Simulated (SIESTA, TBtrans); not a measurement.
# 1 layer of Ta in Cu(111), on the host's in-plane sites (partly relaxed at zero bias, lead layers held): electron transport, first of a series, part 2 of 4

How does the conductance change along a series of junctions, the first being 1 layer of Ta in Cu(111), on the host's in-plane sites (partly relaxed at zero bias, lead layers held)? The current runs along the third cell vector; the first and last atoms are layers of the leads.

SIESTA 5.4.2 and TBtrans 5.4.2; PBE, numerical atomic orbitals (DZP), PseudoDojo norm-conserving files converted to PSML; Green functions with half-infinite leads (the session's first sound run).

So far. Step 2 (Relaxing the channel): The path lists 10 of the run's 11 geometries; the energy of the last one is missing from the table. From the first geometry to the last the energy changes by -0.188 eV. Step 3 (Bulk run of the lead): SIESTA lists orbital radii in bohr. The longest on the lead's atoms, 6.29 bohr, is 3.33 Å, so two such orbitals overlap up to 6.66 Å; the nearest atoms of layers two apart are 8.54 Å apart.

In doubt: a PseudoDojo file used here is known to give poor structures and forces, which bears on pressures, cells, forces and phonons.

## Step 4: Self-consistent junction, 0 V, case layers 1

This step: PBE, numerical atomic orbitals (DZP), PseudoDojo norm-conserving files converted to PSML; periodic run of the junction (SIESTA 5.4.2).

System of this step: 1 layer of Ta in Cu(111), on the host's in-plane sites as built, then relaxed. The cell holds 15 atoms: 14 Cu and 1 Ta. Its edges and angles: a = 2.574 Å, b = 2.574 Å, c = 32.611 Å, α = 90.0°, β = 90.0°, γ = 60.0°. Regions: left electrode layer, 3 atoms (3 Cu); scattering region, 9 atoms (8 Cu and 1 Ta); right electrode layer, 3 atoms (3 Cu). The structure's axis is c.

The junction runs as a periodic cell, and its Hamiltonian is saved for the transmission.

Contents of DEV.fdf:

```
SystemLabel DEV
NumberOfAtoms 15
NumberOfSpecies 2
%block ChemicalSpeciesLabel
  1 29 Cu
  2 73 Ta
%endblock ChemicalSpeciesLabel
LatticeConstant 1.0 Ang
%block LatticeVectors
  2.573869 0.000000 0.000000
  1.286934 2.229036 0.000000
  0.000000 0.000000 32.610963
%endblock LatticeVectors
AtomicCoordinatesFormat Ang
%block AtomicCoordinatesAndAtomicSpecies
  0.000000 0.000000 1.050777 1
  1.286934 0.743012 3.152332 1
  2.573869 1.486024 5.253887 1
  0.000375 0.000215 7.416021 1
  1.290498 0.745067 9.596987 1
  2.573072 1.485565 11.768168 1
  -0.000030 -0.000018 14.199111 2
  1.287019 0.743060 16.608375 1
  2.573363 1.485733 18.799980 1
  -0.000099 -0.000055 21.009063 1
  1.288148 0.743716 23.151259 1
  2.574837 1.486582 25.255134 1
  0.000000 0.000000 27.357076 1
  1.286934 0.743012 29.458631 1
  2.573869 1.486024 31.560186 1
%endblock AtomicCoordinatesAndAtomicSpecies
XC.Functional GGA
XC.Authors PBE
PAO.BasisSize DZP
PAO.EnergyShift 0.01 Ry
PAO.SplitNorm 0.15
Mesh.Cutoff 300 Ry
ElectronicTemperature 300 K
Spin non-polarized
MaxSCFIterations 200
SCF.MustConverge true
SCF.DM.Tolerance 0.0001
SCF.H.Tolerance 0.001 eV
SCF.Mixer.Method Pulay
SCF.Mixer.Weight 0.05
SCF.Mixer.History 10
WriteMullikenPop 1
%block kgrid.MonkhorstPack
  10 0 0 0.0
  0 10 0 0.0
  0 0 2 0.0
%endblock kgrid.MonkhorstPack
%block TS.Elecs
  Left
  Right
%endblock TS.Elecs
%block TS.Elec.Left
  HS ELEC.TSHS
  DM-init bulk
  chemical-potential Left
  semi-inf-direction -A3
  electrode-position 1
  bulk true
  Eta 0.0001 eV
  Out-of-core true
  tbt.Out-of-core false
%endblock TS.Elec.Left
%block TS.Elec.Right
  HS ELEC.TSHS
  DM-init bulk
  chemical-potential Right
  semi-inf-direction +A3
  electrode-position end -1
  bulk true
  Eta 0.0001 eV
  Out-of-core true
  tbt.Out-of-core false
%endblock TS.Elec.Right
%block TS.ChemPots
  Left
  Right
%endblock TS.ChemPots
%block TS.ChemPot.Left
  mu V/2
  contour.eq
    begin
      C-Left
      T-Left
    end
%endblock TS.ChemPot.Left
%block TS.Contour.C-Left
  part circle
  from -130.0 eV + V/2 to -10 kT + V/2
  points 40
  method g-legendre
%endblock TS.Contour.C-Left
%block TS.Contour.T-Left
  part tail
  from prev to inf
  points 10
  method g-fermi
%endblock TS.Contour.T-Left
%block TS.ChemPot.Right
  mu -V/2
  contour.eq
    begin
      C-Right
      T-Right
    end
%endblock TS.ChemPot.Right
%block TS.Contour.C-Right
  part circle
  from -130.0 eV - V/2 to -10 kT - V/2
  points 40
  method g-legendre
%endblock TS.Contour.C-Right
%block TS.Contour.T-Right
  part tail
  from prev to inf
  points 10
  method g-fermi
%endblock TS.Contour.T-Right
TS.Elecs.Neglect.Principal true
TS.Contours.Eq.Pole 2.5 eV
%block TS.Contours.nEq
  neq
%endblock TS.Contours.nEq
%block TS.Contour.nEq.neq
  part line
  from -|V|/2 - 5 kT to |V|/2 + 5 kT
  delta 0.02 eV
  method mid-rule
%endblock TS.Contour.nEq.neq
Diag.ParallelOverK true
SaveElectrostaticPotential true
DM.UseSaveDM true
SolutionMethod diagon
TS.HS.Save true
```

The run is started by

```sh
$ OMP_NUM_THREADS=1 mpirun -n 4 siesta DEV.fdf > s0.scf0.out
```

Log:

```text
[set-up: chosen lines alone; mixer, timer, moment and ruler lines and repeats of a warning are left out throughout]
                           *  WELCOME TO SIESTA  *
reinit: Reading from file DEV.fdf
reinit: System Label: DEV
Semicore shell(s) with  8 electrons included in the valence for Cu
Semicore shell(s) with  8 electrons included in the valence for Ta
# WARNING: This information might be incomplete!
siesta: System type = bulk
initatomlists: Number of atoms, orbitals, and projectors:     15   285   284
redata: Spin configuration                          = none
redata: Mesh Cutoff                                 =   300.0000 Ry
redata: Max. number of SCF Iter                     =      200
Total number of electrons:   279.000000
siesta: k-grid: Number of k-points = 116
Attempting to read DM from file... Failed...
InitMesh: MESH = 24 x 24 x 360 = 207360
InitMesh: Mesh cutoff (required, used) =   300.000   320.398 Ry
[...]
iscf     Eharris(eV)        E_KS(eV)     FreeEng(eV)     dDmax    Ef(eV) dHmax(eV)
   scf:    1   -70747.889603   -72922.640340   -72922.694166  3.283246  3.379260355.147042
   scf:    2    94974.933435   -21154.489120   -21154.522344 11.978838  7.127265**********
   scf:    3   -78310.638403   -73614.436874   -73614.467776 12.378290  2.476032170.726111
   scf:    4   -72963.725937   -73622.956435   -73622.995553  0.409034  2.093036211.145005
   scf:    5   -73487.283176   -73788.559632   -73788.594260  0.218477  1.959342134.151877
   scf:    6   -73900.679402   -73897.662034   -73897.692131  0.237019  1.504443 48.149614
   scf:    7   -73943.806000   -73937.146713   -73937.170982  0.375721  0.740154 42.935274
   scf:    8   -73988.403847   -73974.054315   -73974.074906  0.416669 -0.228340 15.195653
   scf:    9   -73986.525096   -73983.103267   -73983.122780  0.222250 -0.754042 12.261109
   scf:   10   -73985.786316   -73985.078323   -73985.094808  0.110610 -1.036676 11.451807
   scf:   11   -73986.373339   -73985.946302   -73985.962454  0.031279 -1.097296  3.968861
   scf:   12   -73985.746951   -73986.026917   -73986.044660  0.030198 -1.113787  4.472027
   scf:   13   -73985.616209   -73986.005684   -73986.021506  0.022994 -1.127222  4.156881
   scf:   14   -73986.104592   -73986.134508   -73986.151327  0.020241 -1.139719  1.363472
   scf:   15   -73986.161563   -73986.148965   -73986.165760  0.014465 -1.160245  1.069133
   scf:   16   -73986.165859   -73986.159146   -73986.175885  0.025312 -1.201985  0.688548
   scf:   17   -73986.149675   -73986.155315   -73986.172198  0.005333 -1.212069  1.098518
   scf:   18   -73986.153269   -73986.162232   -73986.178740  0.005127 -1.218577  0.527378
   scf:   19   -73986.164084   -73986.164211   -73986.180935  0.003842 -1.224330  0.110461
   scf:   20   -73986.158806   -73986.162735   -73986.179315  0.002604 -1.231213  0.578846
   scf:   21   -73986.165098   -73986.164707   -73986.181484  0.002437 -1.234826  0.087384
   scf:   22   -73986.164445   -73986.164617   -73986.181387  0.001478 -1.237756  0.192736
   scf:   23   -73986.164758   -73986.164754   -73986.181577  0.000565 -1.238774  0.044738
   scf:   24   -73986.164778   -73986.164769   -73986.181604  0.000575 -1.239623  0.015416
   scf:   25   -73986.164799   -73986.164786   -73986.181622  0.000720 -1.241254  0.011053
   scf:   26   -73986.164794   -73986.164791   -73986.181627  0.000544 -1.242177  0.007506
   scf:   27   -73986.164792   -73986.164792   -73986.181629  0.000257 -1.242508  0.006435
   scf:   28   -73986.164793   -73986.164793   -73986.181631  0.000288 -1.242638  0.004215
   scf:   29   -73986.164797   -73986.164795   -73986.181632  0.000237 -1.242486  0.001777
   scf:   30   -73986.164796   -73986.164795   -73986.181633  0.000069 -1.242580  0.001313
   scf:   31   -73986.164800   -73986.164798   -73986.181633  0.000090 -1.242451  0.000935
SCF Convergence by DM+H criterion
max |DM_out - DM_in|         :     0.0000902580
max |H_out - H_in|      (eV) :     0.0009346171
SCF cycle converged after 31 iterations
[...]
siesta: E_KS(eV) =           -73986.1648
[...]
Max    0.142457    constrained
[...]
siesta: Final energy (eV):
siesta:  Band Struct. =  -10199.383894
siesta:       Kinetic =   33585.503216
siesta:       Hartree =   28041.586512
siesta:         Edftu =       0.000000
siesta:       Eso     =       0.000000
siesta:    Ext. field =       0.000000
siesta:         Exch. =   -8808.823163
siesta:         Corr. =    -475.068015
siesta:     Bulk bias =       0.000000
siesta:   Exch.-corr. =   -9283.891178
siesta:  Ion-electron =  -90406.608131
siesta:       Ion-ion =  -35922.755217
siesta:       Ekinion =       0.000000
siesta: D3 dispersion =       0.000000
siesta:         Total =  -73986.164798
siesta:         Fermi =      -1.242451
siesta: Atomic forces (eV/Ang):
siesta:      1    0.000083    0.000048   -0.007806
siesta:      2   -0.000033   -0.000019    0.007225
siesta:      3   -0.000043   -0.000018    0.142457
siesta:      4    0.000792    0.000459   -0.003859
siesta:      5   -0.001236   -0.000710    0.007914
siesta:      6    0.001127    0.000648    0.081941
siesta:      7    0.000027    0.000015   -0.068204
siesta:      8   -0.000234   -0.000133    0.024687
siesta:      9    0.000398    0.000229    0.000622
siesta:     10    0.000561    0.000323   -0.085229
siesta:     11   -0.000640   -0.000376   -0.086035
siesta:     12    0.000206    0.000096   -0.016509
siesta:     13    0.000099    0.000057   -0.002435
siesta:     14   -0.000093   -0.000054    0.004859
siesta:     15    0.000046    0.000027    0.001537
siesta: ----------------------------------------
siesta:    Tot    0.001060    0.000592    0.001164
[...]
WARNING: BASIS_ENTHALPY and BASIS_HARRIS_ENTHALPY files are deprecated. They will be removed in future releases.
[...]
Mulliken Atomic Populations:
Atom #   charge [q] valence [e]  Species
     1    -0.000407   19.000407  Cu
     2    -0.004391   19.004391  Cu
     3    -0.000230   19.000230  Cu
     4     0.003428   18.996572  Cu
     5     0.021803   18.978197  Cu
     6    -0.068760   19.068760  Cu
     7     0.089578   12.910422  Ta
     8    -0.065674   19.065674  Cu
     9     0.028024   18.971976  Cu
    10     0.003418   18.996582  Cu
    11    -0.004323   19.004323  Cu
    12    -0.002725   19.002725  Cu
    13    -0.000427   19.000427  Cu
    14     0.000394   18.999606  Cu
    15     0.000294   18.999706  Cu
--------------------
 Total    -0.000000
[...]
Job completed
Job completed
```

Elapsed: 86 s, on 4 MPI ranks of Arm Neoverse V2, shared host; peak memory 0.87 GiB.

Numbers from this step:

```
free energy  : -73986.1816 eV
Fermi energy : -1.242 eV
orbitals     : 285
lead step    : 0.04011 eV
```

This run is periodic; the leads' self-energies come in only at the next step. Counted from each run's Fermi level, the end layer's on-site energies lie 0.040 eV from those of the bulk electrode, a small step on average.

## Step 5: Transmission at zero bias, 15 atoms, case layers 1

This step: PBE, numerical atomic orbitals (DZP), PseudoDojo norm-conserving files converted to PSML; Hamiltonian of the periodic cell between leads' self-energies (TBtrans 5.4.2).

T(E) comes from the Green function of the saved Hamiltonian with both leads attached, energy by energy.

Contents of TBT.fdf:

```
TS.Voltage 0 eV
TBT.HS DEV.TSHS
%block TBT.k
  20 0 0 0.0
  0 20 0 0.0
  0 0 1 0.0
%endblock TBT.k
%block TBT.Contour.line
  from -1.02 eV to 1.02 eV
  delta 0.04 eV
  method mid-rule
%endblock TBT.Contour.line
TBT.T.Bulk true
TBT.DOS.Gf true
TBT.T.Eig 0
TBT.Elecs.Eta 0.0001 eV
%include DEV.fdf
```

The run is started by

```sh
$ OMP_NUM_THREADS=1 mpirun -n 4 tbtrans TBT.fdf > s0.tbt0.out
```

Log:

```text
[set-up: chosen lines alone; mixer, timer, moment and ruler lines and repeats of a warning are left out throughout]
                           *  WELCOME TO TBtrans  *
reinit: Reading from file TBT.fdf
reinit: System Label: DEV
tbt: Number of transport k-points = 202
tbt: Electronic temperature (reference)             =  300.0000 K
tbt: No applied bias
tbt:           >> Electrodes <<
tbt: >> Left
tbt:   Chemical shift                               =    0.000000 eV
tbt:   Electronic temperature                       =  300.000000 K
tbt:   Electrode self-energy imaginary Eta          =  0.1000E-03 eV
tbt: >> Right
tbt:   Chemical shift                               =    0.000000 eV
tbt:   Electronic temperature                       =  300.000000 K
tbt:   Electrode self-energy imaginary Eta          =  0.1000E-03 eV
ts:              >> TBtrans contour <<
 Left principal cell is perfect!
 Right principal cell is perfect!
Region (9): [A]-device
  [ 4 -- 12 ]
  [ 1 -- 3 ]
  [ 4 -- 6 ]
  [ 13 -- 15 ]
  [ 10 -- 12 ]
Region (3): [TRI] device region
tbt: [memory] sum of electrode and sparse: 5.015 MB
tbt: Estimated file size of DEV.TBT.nc: 11.330 MB
[...]
Currents (ensure entire Fermi function window):
Left -> Right, V [V] / I [A]:  0.00000     V /  0.00000     A
Left -> Right, V [V] / P [W]:  0.00000     V /  0.00000     W
```

Wall time 54 s (4 MPI ranks); peak memory 0.18 GiB.

Numbers from this step:

```yaml
transmission_at_the_fermi_level: 0.4022
open_channels_of_the_lead: 0.8022
conductance: 0.4020 G₀
conductance_per_area: 5.43e14 S/m²
```

One spin. Transmission against energy, zero at the Fermi level:

energy (eV), transmission and a bar from the least value:
```
   -1.000      0.238 
   -0.960      0.237 
   -0.880      0.259 ###
   -0.840      0.276 #####
   -0.800      0.296 ########
   -0.720      0.314 ##########
   -0.680      0.308 ##########
   -0.640      0.303 #########
   -0.560      0.306 #########
   -0.520      0.318 ###########
   -0.440      0.324 ############
   -0.400      0.342 ##############
   -0.360      0.359 #################
   -0.280      0.366 #################
   -0.240      0.375 ###################
   -0.200      0.386 ####################
   -0.120      0.408 #######################
   -0.080      0.412 ########################
   -0.040      0.420 #########################
    0.000      0.402 ######################
    0.040      0.388 ####################
    0.080      0.386 ####################
    0.120      0.378 ###################
    0.200      0.355 ################
    0.240      0.346 ###############
    0.280      0.340 ##############
    0.360      0.335 #############
    0.400      0.337 #############
    0.440      0.352 ################
    0.520      0.361 #################
    0.560      0.368 ##################
    0.640      0.390 #####################
    0.680      0.403 ######################
    0.720      0.420 #########################
    0.800      0.459 ##############################
    0.840      0.453 #############################
    0.880      0.445 ############################
    0.960      0.448 #############################
    1.000      0.452 #############################
```

At the mean Fermi level; k in fractions of b1, b2. Transmission by k, the first 40 of 202 rows:

| k1 | k2 | weight | t |
| --- | --- | --- | --- |
| -0.45 | -1.98e-17 | 0.005 | 0.725 |
| -0.4 | 3.68e-18 | 0.005 | 0.8559 |
| -0.35 | -1.00e-17 | 0.005 | 0.9484 |
| -0.3 | -6.07e-18 | 0.005 | 0.5123 |
| -0.25 | -3.05e-18 | 0.005 | 0.02231 |
| -0.2 | 1.84e-18 | 0.005 | 0.6078 |
| -0.15 | -3.04e-18 | 0.005 | 0.2541 |
| -0.1 | 9.21e-19 | 0.005 | 0.0379 |
| -0.05 | 4.61e-19 | 0.005 | 8.05e-12 |
| 0 | 0 | 0.0025 | 2.11e-12 |
| 0.5 | 6.10e-18 | 0.0025 | 0.5184 |
| -0.45 | 0.05 | 0.005 | 0.3285 |
| -0.4 | 0.05 | 0.005 | 0.5986 |
| -0.35 | 0.05 | 0.005 | 0.9968 |
| -0.3 | 0.05 | 0.005 | 0.7534 |
| -0.25 | 0.05 | 0.005 | 0.1687 |
| -0.2 | 0.05 | 0.005 | 0.8803 |
| -0.15 | 0.05 | 0.005 | 0.06208 |
| -0.1 | 0.05 | 0.005 | 0.5286 |
| -0.05 | 0.05 | 0.005 | 1.66e-9 |
| 0 | 0.05 | 0.005 | 8.05e-12 |
| 0.05 | 0.05 | 0.005 | 8.05e-12 |
| 0.1 | 0.05 | 0.005 | 1.66e-9 |
| 0.15 | 0.05 | 0.005 | 0.5296 |
| 0.2 | 0.05 | 0.005 | 0.06214 |
| 0.25 | 0.05 | 0.005 | 0.8802 |
| 0.3 | 0.05 | 0.005 | 0.1687 |
| 0.35 | 0.05 | 0.005 | 0.7533 |
| 0.4 | 0.05 | 0.005 | 0.9967 |
| 0.45 | 0.05 | 0.005 | 0.5949 |
| 0.5 | 0.05 | 0.005 | 0.3316 |
| -0.45 | 0.1 | 0.005 | 0.06767 |
| -0.4 | 0.1 | 0.005 | 0.5016 |
| -0.35 | 0.1 | 0.005 | 0.9473 |
| -0.3 | 0.1 | 0.005 | 0.909 |
| -0.25 | 0.1 | 0.005 | 0.2625 |
| -0.2 | 0.1 | 0.005 | 0.822 |
| -0.15 | 0.1 | 0.005 | 0.117 |
| -0.1 | 0.1 | 0.005 | 0.005176 |
| -0.05 | 0.1 | 0.005 | 0.5285 |

Mulliken DOS an atom, one spin over height of the atomic layer and energy from the Fermi level.

Values in states/eV, 22 rows by 9 columns, each cell a mean:
```
 1.0  0.1  0.1  0.3  0.1  0.1  0.1  0.1  0.1
 1.0  0.1  0.1  0.3  0.1  0.1  0.2  0.1  0.1
 1.0  0.1  0.1  0.3  0.1  0.1  0.2  0.2  0.1
 1.0  0.1  0.1  0.3  0.1  0.1  0.2  0.2  0.2
 1.0  0.1  0.1  0.3  0.1  0.1  0.1  0.2  0.2
 0.9  0.1  0.1  0.2  0.1  0.1  0.1  0.1  0.1
 0.8  0.1  0.1  0.2  0.1  0.1  0.1  0.1  0.1
 0.8  0.1  0.1  0.2  0.1  0.1  0.1  0.1  0.1
 0.8  0.1  0.1  0.2  0.1  0.1  0.1  0.1  0.1
 1.0  0.1  0.1  0.2  0.1  0.1  0.1  0.1  0.1
 1.2  0.2  0.1  0.3  0.2  0.2  0.1  0.1  0.2
 0.9  0.1  0.1  0.5  0.1  0.2  0.2  0.1  0.1
 0.8  0.1  0.1  0.4  0.1  0.2  0.2  0.2  0.2
 0.7  0.1  0.1  0.3  0.1  0.1  0.2  0.2  0.2
 0.6  0.1  0.2  0.4  0.2  0.1  0.1  0.1  0.1
 0.5  0.1  0.1  0.3  0.2  0.2  0.1  0.1  0.1
 0.4  0.1  0.1  0.3  0.1  0.1  0.1  0.1  0.1
 0.6  0.1  0.1  0.2  0.1  0.2  0.2  0.1  0.1
 0.7  0.2  0.1  0.2  0.1  0.2  0.2  0.2  0.2
 0.6  0.2  0.1  0.3  0.1  0.2  0.2  0.2  0.2
 0.4  0.2  0.1  0.2  0.1  0.2  0.2  0.2  0.2
14.1  1.3  2.8  1.1  2.7  1.6  0.4  0.3  0.3
```
Columns: height of the atomic layer (Å) from 7.42 to 25.3 (not evenly spaced); rows upwards: energy from the Fermi level (eV) from -1 to 1.

One spin. Open channels of the lead against energy, zero at the Fermi level:

energy (eV), open channels of the lead and a bar from the least value:
```
   -1.000      0.617 
   -0.920      0.652 ####
   -0.800      0.682 #######
   -0.720      0.712 ###########
   -0.600      0.712 ###########
   -0.520      0.697 #########
   -0.440      0.727 #############
   -0.320      0.757 ################
   -0.240      0.802 #####################
   -0.160      0.802 #####################
   -0.040      0.802 #####################
    0.000      0.802 #####################
    0.040      0.802 #####################
    0.160      0.787 ####################
    0.240      0.787 ####################
    0.320      0.787 ####################
    0.440      0.817 #######################
    0.520      0.817 #######################
    0.600      0.877 ##############################
    0.720      0.847 ###########################
    0.800      0.847 ###########################
    0.920      0.847 ###########################
    1.000      0.832 #########################
```

The conductance is 0.402 G0. The layers next to the electrodes carry up to 7.5 times the density of states of their neighbours, as a mean over the energy window, which a clean join to the bulk electrodes would not give, so these densities of states aren't the junction's own. In two junctions of this kind that were run again with their own Hamiltonian in the electrode layers, the excess vanished and the conductance moved by 4 and 5 % (one of them with a smaller broadening too); single k-points can move more. By hand: With G0 = 2e²/h = 77.48 µS, G = 0.402 × 77.48 µS = 31.2 µS, a resistance of 32.1 kΩ a cell. Per area that is a resistance of 0.00184 Ω µm², or 0.919 fΩ m² once the contact resistance of the lead's 0.8022 channels (thermal mean) is taken off.

[end of part 2 of 4]

[Logs are printed without paths, hosts, clocks, repeated set-up lines and the standing remarks that a program may print on its own settings, such as how far it seeks lower states.]

[Hosts, paths, dates, database ids (printed as entryN), source tags and the programs' standing remarks are cut or masked in the printed files.]

[The hand estimate by Mott's formula is printed only where it lies within 25 % of the full integral.]
